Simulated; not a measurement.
# Electron–phonon scattering in ZnPt in the L10 ordering, part 3 of 4

How good a conductor is ZnPt in the L10 ordering when only phonons scatter, and how much computing does the answer need?

DFT PBEsol, scalar-relativistic, plane waves, PAW.

So far, log mean phonon energy ħω_log (meV): step 6 (resistivity: q 2×2×2, k 6×6×4, scattering 8×8×8) 12.9; step 7 (k-mesh 8×8×6, scattering mesh 12×12×12) 12.3. The relaxed cell has a = 2.830, c = 3.487 Å (conventional setting).

The structure was built from a prototype and need not be the compound's stable phase.

### 8. Resistivity: mass of Zn set to 58.842 u, other temperatures

In the harmonic theory a mass change moves the frequencies and leaves λ of an element unchanged.

Input file input.yaml:

```yaml
crystal:
  lattice:
    - [2.8298058657, 0.0, 0.0]
    - [0.0, 2.8298058657, 0.0]
    - [0.0, 0.0, 3.4867502183]
  atoms:
    - { symbol: Pt, position: [0.0, 0.0, 0.0] }
    - { symbol: Zn, position: [0.5, 0.5, 0.5] }
kpoints:
  mp_grid: { grid: [6, 6, 4] }
hamiltonian:
  xc: pbesol
scf:
  occupations: { method: methfessel_paxton, width: 0.2 }
output:
  eigenvalues: true
phonons:
  method: dfpt
  qmesh: [2, 2, 2]
  temperatures: { t_max: 1000, t_step: 50 }
  qpath:
    path:
      - [[0.0, 0.0, 0.0], [0.0, 0.5, 0.0], [0.5, 0.5, 0.0], [0.0, 0.0, 0.0], [0.0, 0.0, 0.5], [0.0, 0.5, 0.5], [0.5, 0.5, 0.5], [0.0, 0.0, 0.5]]
      - [[0.0, 0.5, 0.0], [0.0, 0.5, 0.5]]
      - [[0.5, 0.5, 0.0], [0.5, 0.5, 0.5]]
    npoints: 10
  electrical_resistivity:
    mesh: [8, 8, 8]
    temperatures: [100.0, 300.0, 500.0, 700.0, 900.0, 1100.0, 1300.0]
  electron_occupations: "off"
  masses: [{ species: Zn, mass: 58.842 }]
```

Started as:

```
$ dft run input.yaml --threads 4 --pin off --max-ram 8192MiB --backend cpu --events-out ev --progress --plain --runs-dir out
```

Numbers of over 12 decimals in the logs are rounded to 6 here.

The log of the run:

```text
[...]
Crystal: 2 atoms, lattice volume = 27.921 Å³
Basis set: ecut = 420 eV, 543 PW (Γ), exchange–correlation on 40×40×48 points (8 copies of the dense FFT grid, shifted against one another)
Bands: 19, of which v1, the nominal top of the filled ones, is band 15 counted from 1 (14 counted from 0)
Symmetry: 16 space group operations
k-points: 30 of 144
[...]
SCF iter   1: F=—  HF=-15665.923762 eV  |F-HF|=—  |Δ(HF+E_count)|=         —  Δρ=1.19e-2  dr2=3.84e-2  ethr=1.77e-3  ⟨swp⟩=4.8  Hψ=2338  notcnv=0
[...]
SCF iter   8: F=-15665.913659 eV  HF=-15665.913659 eV  |F-HF|=7.28e-12  |Δ(HF+E_count)|=  4.00e-11  S|Δr|=    0.00e0  Δρ=1.11e-7  dr2=2.10e-12  ethr=1.00e-12  ⟨swp⟩=5.5  Hψ=2541  notcnv=0
SCF 1 converged in 8 iterations: F = -15665.913659 eV  dr2 = 2.10e-12
[...]
SCF iter   3: F=-15665.913659 eV  HF=-15665.913659 eV  |F-HF|=0.00e0  |Δ(HF+E_count)|=  3.64e-12  S|Δr|=    0.00e0  Δρ=7.68e-8  dr2=1.15e-12  ethr=1.00e-12  ⟨swp⟩=1.3  Hψ=1275  notcnv=0
SCF 2 converged in 3 iterations: F = -15665.913659 eV  dr2 = 1.15e-12
[...]
SCF iter   1: F=—  HF=-15665.923762 eV  |F-HF|=—  |Δ(HF+E_count)|=         —  Δρ=1.19e-2  dr2=3.84e-2  ethr=1.77e-3  ⟨swp⟩=4.8  Hψ=2338  notcnv=0
[...]
SCF iter   8: F=-15665.913659 eV  HF=-15665.913659 eV  |F-HF|=3.64e-12  |Δ(HF+E_count)|=  4.37e-11  S|Δr|=    0.00e0  Δρ=1.11e-7  dr2=2.10e-12  ethr=1.00e-12  ⟨swp⟩=3.0  Hψ=1464  notcnv=0
SCF 3 converged in 8 iterations: F = -15665.913659 eV  dr2 = 2.10e-12
[...]
SCF converged after 8 iterations
[...]
Free energy (F): -15665.913659 eV
[...]
Internal energy: -15665.914775 eV  (E = F + TS)
E sigma→0 (E₀):  -15665.913938 eV
Entropy (-TS):   0.001116 eV (0.558 meV/atom)
Fermi energy:    18.618265 eV
[...]
--- Band table (eV; the first three rows and the last of 30) ---
  k-point 0: bands = [... 11 lower, 14.4001, 16.9555, 16.9555, 17.5181, 20.8035, 26.9988, 26.9988, 27.5973]
  k-point 1: bands = [... 11 lower, 13.9486, 16.4548, 16.4548, 17.4790, 18.0146, 28.6981, 28.6981, 31.8609]
  k-point 2: bands = [... 11 lower, 13.2742, 16.0063, 16.0063, 16.4870, 17.4397, 30.9283, 32.5031, 32.5031]
  k-point 29: bands = [... 11 lower, 13.1927, 17.1713, 18.6939, 21.3316, 23.6588, 23.6588, 24.0956, 25.6235]
[...]
ASR residual: 1.130e-4 → 0.000e0 eV/Å²; symmetrization residual: 4.970e-7 eV/Å²
  ASR residual per site (eV/Å²): 1.13e-4 1.27e-5
  Γ frequencies (cm⁻¹): 0.00 0.00 0.00 165.21 165.21 218.79
--- Phonons (arbitrary-q DFPT): 6 irreducible q on the 2×2×2 mesh ---
[...]
interpolated dispersion: 93 rows × 6 modes
[...]
--- Electrical resistivity: potentials and phonons of a 2×2×2 supercell ---
[...]
at the Fermi level of each mesh (of a tensor a third of its trace):
[...]
8×8×8                     0.1920              6.8572    0.1422    0.1492          13.188
          4×4×4                     2.0487              6.0575    0.3861    0.8048          22.027
  resistivity on the deck's mesh, µΩ·cm:
[...]
100.00     9.8668e-1              no      1.1307e0      1.1308e0     6.9853e-1        1.0886e0         9.5020e-1
    300.00      3.8425e0              no      4.4701e0      4.4702e0      2.5871e0        4.0617e0          3.7286e0
    500.00      6.5721e0              no      7.6519e0      7.6519e0      4.4123e0        6.9688e0          6.3828e0
    700.00      9.3162e0              no      1.0845e1      1.0845e1      6.2594e0        9.9366e0          9.0506e0
    900.00      1.2084e1              no      1.4058e1      1.4058e1      8.1366e0        1.2936e1          1.1740e1
   1100.00      1.4866e1              no      1.7281e1      1.7281e1      1.0038e1        1.5945e1          1.4443e1
   1300.00      1.7644e1              no      2.0500e1      2.0500e1      1.1933e1        1.8965e1          1.7138e1
[...]
vibrations of 8 cells: unjudged by the run; compare a larger repeat
[...]
```

The job ended after 38 s (4 threads of Arm Neoverse V1, shared host; peak memory 0.54 GiB; 2.3 min of CPU time).

This step gave:

```yaml
zero_point_energy: 0.05458 eV/cell
highest_frequency_solved_or_plainly_interpolated: 233.5 cm⁻¹
debye_temperature_second_moment: 291 K
resistivity_at_300_k: 3.842 μΩ cm, mean of the axes
coupling_constant_lambda: 0.1422
density_of_states_at_the_fermi_level: 0.192 states/eV a spin and cell
log_mean_phonon_energy_omega_log: 13.19 meV
transport_coupling_constant_lambda_tr: 0.1377, 0.1377, 0.1721 (xx, yy, zz)
drude_plasma_energy: 5.868, 5.868, 8.496 eV (xx, yy, zz)
resistivity_times_mean_free_path: 16.2, 16.2, 8.269 × 10⁻¹⁶ Ω m² (xx, yy, zz)
second_moment_phonon_energy_omega: 16.02 meV, from the broadened α²F curve
coupling_lambda_by_branch: 0.0478, 0.0294, 0.0277, 0.0125, 0.0124, 0.0124 (branches by rank of frequency)
```

Some points of the scattering mesh along the symmetry lines, up to three branches each (those of largest λ), at most 39 rows; the frequencies are those of the scattering step, which can differ from the solved and plainly interpolated ones; single rows converge slowly. Mode couplings:

```csv
q1,q2,q3,branch,ħω (meV),λ_q,half width (meV)
0,0.5,0,2,12.12,0.0205,0.00182
0,0.5,0,4,19.91,0.0391,0.00935
0,0.5,0,6,28.04,0.072,0.0341
0.5,0.5,0,2,15.19,0.0484,0.00673
0.5,0.5,0,3,15.19,0.0484,0.00673
0.5,0.5,0,4,22.66,0.0213,0.00661
0,0,0.125,1,3.44,0.0458,3.27e-4
0,0,0.125,2,3.44,0.0458,3.27e-4
0,0,0.125,3,5.8,0.0237,4.81e-4
0,0.125,0.5,1,9.99,0.0113,6.80e-4
0,0.125,0.5,3,12.58,0.0576,0.0055
0,0.125,0.5,6,28.71,0.0172,0.00856
0.125,0.5,0.5,2,13.17,0.0385,0.00403
0.125,0.5,0.5,3,13.28,0.0262,0.00278
0.125,0.5,0.5,4,18.8,0.0173,0.00368
0.375,0.375,0.5,1,10.91,0.0118,8.51e-4
0.375,0.375,0.5,3,18.53,0.0206,0.00426
0.375,0.375,0.5,4,23.86,0.0216,0.00741
0,0.5,0.125,2,11.46,0.0838,0.00663
0,0.5,0.125,3,18.29,0.0295,0.00596
0,0.5,0.125,6,27.96,0.0434,0.0204
0.5,0.5,0,2,15.19,0.0484,0.00673
0.5,0.5,0,3,15.19,0.0484,0.00673
0.5,0.5,0,4,22.66,0.0213,0.00661
0.5,0.5,0.5,2,19.47,0.00453,0.00104
0.5,0.5,0.5,4,24.74,0.00952,0.00352
0.5,0.5,0.5,5,24.74,0.00952,0.00352
```

Some states were left unconverged by the eigensolver. By its own test the run is not converged in the mesh. λ = 0.142 and 3.84 μΩ cm at 300 K, against 0.142 and 3.85 in the run with q 2×2×2, k 6×6×4, scattering 8×8×8 (+0.0 % and -0.2 %). By the run's own test λ moves by 172 % between its two finest scattering meshes.

### 9. Coupling and resistivity: mass of Pt set to 204.838 u

In the harmonic theory a mass change moves the frequencies and leaves λ of an element unchanged.

Edit input.yaml of step 8 so:

```diff
@@ -28,4 +28,4 @@
     mesh: [8, 8, 8]
-    temperatures: [100.0, 300.0, 500.0, 700.0, 900.0, 1100.0, 1300.0]
+    temperatures: [20.0, 50.0, 77.0, 100.0, 150.0, 200.0, 300.0, 400.0, 600.0, 800.0]
   electron_occupations: "off"
-  masses: [{ species: Zn, mass: 58.842 }]
+  masses: [{ species: Pt, mass: 204.838 }]
```

The log of the run:

```text
[...]
Crystal: 2 atoms, lattice volume = 27.921 Å³
Basis set: ecut = 420 eV, 543 PW (Γ), exchange–correlation on 40×40×48 points (8 copies of the dense FFT grid, shifted against one another)
Bands: 19, of which v1, the nominal top of the filled ones, is band 15 counted from 1 (14 counted from 0)
Symmetry: 16 space group operations
k-points: 30 of 144
[...]
SCF iter   1: F=—  HF=-15665.923762 eV  |F-HF|=—  |Δ(HF+E_count)|=         —  Δρ=1.19e-2  dr2=3.84e-2  ethr=1.77e-3  ⟨swp⟩=4.8  Hψ=2338  notcnv=0
[...]
SCF iter   8: F=-15665.913659 eV  HF=-15665.913659 eV  |F-HF|=7.28e-12  |Δ(HF+E_count)|=  4.00e-11  S|Δr|=    0.00e0  Δρ=1.11e-7  dr2=2.10e-12  ethr=1.00e-12  ⟨swp⟩=5.5  Hψ=2541  notcnv=0
SCF 1 converged in 8 iterations: F = -15665.913659 eV  dr2 = 2.10e-12
[...]
SCF iter   3: F=-15665.913659 eV  HF=-15665.913659 eV  |F-HF|=0.00e0  |Δ(HF+E_count)|=  3.64e-12  S|Δr|=    0.00e0  Δρ=7.68e-8  dr2=1.15e-12  ethr=1.00e-12  ⟨swp⟩=1.3  Hψ=1275  notcnv=0
SCF 2 converged in 3 iterations: F = -15665.913659 eV  dr2 = 1.15e-12
[...]
SCF iter   1: F=—  HF=-15665.923762 eV  |F-HF|=—  |Δ(HF+E_count)|=         —  Δρ=1.19e-2  dr2=3.84e-2  ethr=1.77e-3  ⟨swp⟩=4.8  Hψ=2338  notcnv=0
[...]
SCF iter   8: F=-15665.913659 eV  HF=-15665.913659 eV  |F-HF|=3.64e-12  |Δ(HF+E_count)|=  4.37e-11  S|Δr|=    0.00e0  Δρ=1.11e-7  dr2=2.10e-12  ethr=1.00e-12  ⟨swp⟩=3.0  Hψ=1464  notcnv=0
SCF 3 converged in 8 iterations: F = -15665.913659 eV  dr2 = 2.10e-12
[...]
SCF converged after 8 iterations
[...]
Free energy (F): -15665.913659 eV
[...]
Internal energy: -15665.914775 eV  (E = F + TS)
E sigma→0 (E₀):  -15665.913938 eV
Entropy (-TS):   0.001116 eV (0.558 meV/atom)
Fermi energy:    18.618265 eV
[...]
--- Band table (eV; the first three rows and the last of 30) ---
  k-point 0: bands = [... 11 lower, 14.4001, 16.9555, 16.9555, 17.5181, 20.8035, 26.9988, 26.9988, 27.5973]
  k-point 1: bands = [... 11 lower, 13.9486, 16.4548, 16.4548, 17.4790, 18.0146, 28.6981, 28.6981, 31.8609]
  k-point 2: bands = [... 11 lower, 13.2742, 16.0063, 16.0063, 16.4870, 17.4397, 30.9283, 32.5031, 32.5031]
  k-point 29: bands = [... 11 lower, 13.1927, 17.1713, 18.6939, 21.3316, 23.6588, 23.6588, 24.0956, 25.6235]
[...]
ASR residual: 1.130e-4 → 0.000e0 eV/Å²; symmetrization residual: 4.970e-7 eV/Å²
  ASR residual per site (eV/Å²): 1.13e-4 1.27e-5
  Γ frequencies (cm⁻¹): 0.00 0.00 0.00 157.78 157.78 208.95
--- Phonons (arbitrary-q DFPT): 6 irreducible q on the 2×2×2 mesh ---
[...]
interpolated dispersion: 93 rows × 6 modes
[...]
--- Electrical resistivity: potentials and phonons of a 2×2×2 supercell ---
[...]
at the Fermi level of each mesh (of a tensor a third of its trace):
[...]
8×8×8                     0.1920              6.8572    0.1422    0.1492          12.744
          4×4×4                     2.0487              6.0575    0.3861    0.8047          21.037
  resistivity on the deck's mesh, µΩ·cm:
[...]
20.00     1.0372e-2              no     1.0993e-2     1.0993e-2     9.1305e-3       2.2045e-2         1.3572e-2
     50.00     2.5841e-1              no     2.8448e-1     2.8448e-1     2.0628e-1       3.3543e-1         2.5772e-1
     77.00     6.5221e-1              no     7.4026e-1     7.4026e-1     4.7611e-1       7.4534e-1         6.2948e-1
    100.00      1.0074e0              no      1.1562e0      1.1562e0     7.0973e-1        1.1067e0         9.7025e-1
    150.00      1.7555e0              no      2.0329e0      2.0329e0      1.2007e0        1.8752e0          1.6964e0
    200.00      2.4700e0              no      2.8685e0      2.8685e0      1.6730e0        2.6189e0          2.3925e0
    300.00      3.8526e0              no      4.4826e0      4.4826e0      2.5925e0        4.0714e0          3.7389e0
    400.00      5.2153e0              no      6.0717e0      6.0717e0      3.5025e0        5.5160e0          5.0640e0
    600.00      7.9486e0              no      9.2545e0      9.2545e0      5.3369e0        8.4505e0          7.7212e0
    800.00      1.0697e1              no      1.2448e1      1.2448e1      7.1945e0        1.1437e1          1.0392e1
[...]
vibrations of 8 cells: unjudged by the run; compare a larger repeat
[...]
```

It took 38 s on 4 threads; peak memory 0.52 GiB.

Numbers from this step:

- zero point energy: 0.05235 eV/cell
- highest frequency, solved or plainly interpolated: 222 cm⁻¹
- Debye temperature (second moment): 279 K
- resistivity at 300 K: 3.853 μΩ cm, mean of the axes
- log mean phonon energy ħω_log: 12.74 meV
- second-moment phonon energy ħω₂: 15.37 meV, from the broadened α²F curve
- coupling λ by branch: 0.0478, 0.0292, 0.0277, 0.0128, 0.0124, 0.0123 (branches by rank of frequency)

Some points of the scattering mesh along the symmetry lines, up to three branches each (those of largest λ), at most 39 rows; the frequencies are those of the scattering step, which can differ from the solved and plainly interpolated ones; single rows converge slowly. Mode couplings:

```csv
q1,q2,q3,branch,ħω (meV),λ_q,half width (meV)
0,0.5,0,2,11.83,0.0205,0.00173
0,0.5,0,4,19.43,0.0391,0.00891
0,0.5,0,6,26.6,0.072,0.0307
0.5,0.5,0,2,14.68,0.0483,0.00628
0.5,0.5,0,3,14.68,0.0483,0.00628
0.5,0.5,0,4,21.49,0.0213,0.00595
0,0,0.125,1,3.34,0.0457,3.08e-4
0,0,0.125,2,3.34,0.0457,3.08e-4
0,0,0.125,3,5.63,0.0238,4.55e-4
0,0.125,0.5,1,9.75,0.0113,6.47e-4
0,0.125,0.5,3,12.21,0.0574,0.00516
0,0.125,0.5,6,27.26,0.0172,0.0077
0.125,0.5,0.5,2,12.84,0.026,0.00258
0.125,0.5,0.5,3,12.85,0.0385,0.00384
0.125,0.5,0.5,4,17.84,0.0173,0.00331
0.375,0.375,0.5,1,10.62,0.0119,8.07e-4
0.375,0.375,0.5,3,18.08,0.0206,0.00406
0.375,0.375,0.5,4,22.64,0.0216,0.00667
0,0.5,0.125,2,11.17,0.0842,0.00634
0,0.5,0.125,4,17.74,0.0294,0.00558
0,0.5,0.125,6,26.55,0.0429,0.0182
0.5,0.5,0,2,14.68,0.0483,0.00628
0.5,0.5,0,3,14.68,0.0483,0.00628
0.5,0.5,0,4,21.49,0.0213,0.00595
0.5,0.5,0.5,2,19,0.00453,9.86e-4
0.5,0.5,0.5,4,23.47,0.00952,0.00316
0.5,0.5,0.5,5,23.47,0.00952,0.00316
```

Some states were left unconverged by the eigensolver. By its own test the run is not converged in the mesh. λ = 0.142 and 3.85 μΩ cm at 300 K, against 0.142 and 3.85 in the run with q 2×2×2, k 6×6×4, scattering 8×8×8 (+0.0 % and +0.1 %). By the run's own test λ moves by 171 % between its two finest scattering meshes.

(Continued in part 4 of 4.)

[Logs are printed without paths, hosts, clocks, repeated set-up lines and the standing remarks that a program may print on its own settings, such as how far it seeks lower states.]

[Hosts, paths, dates, database ids (printed as entryN), source tags and the programs' standing remarks are cut or masked in the printed files.]
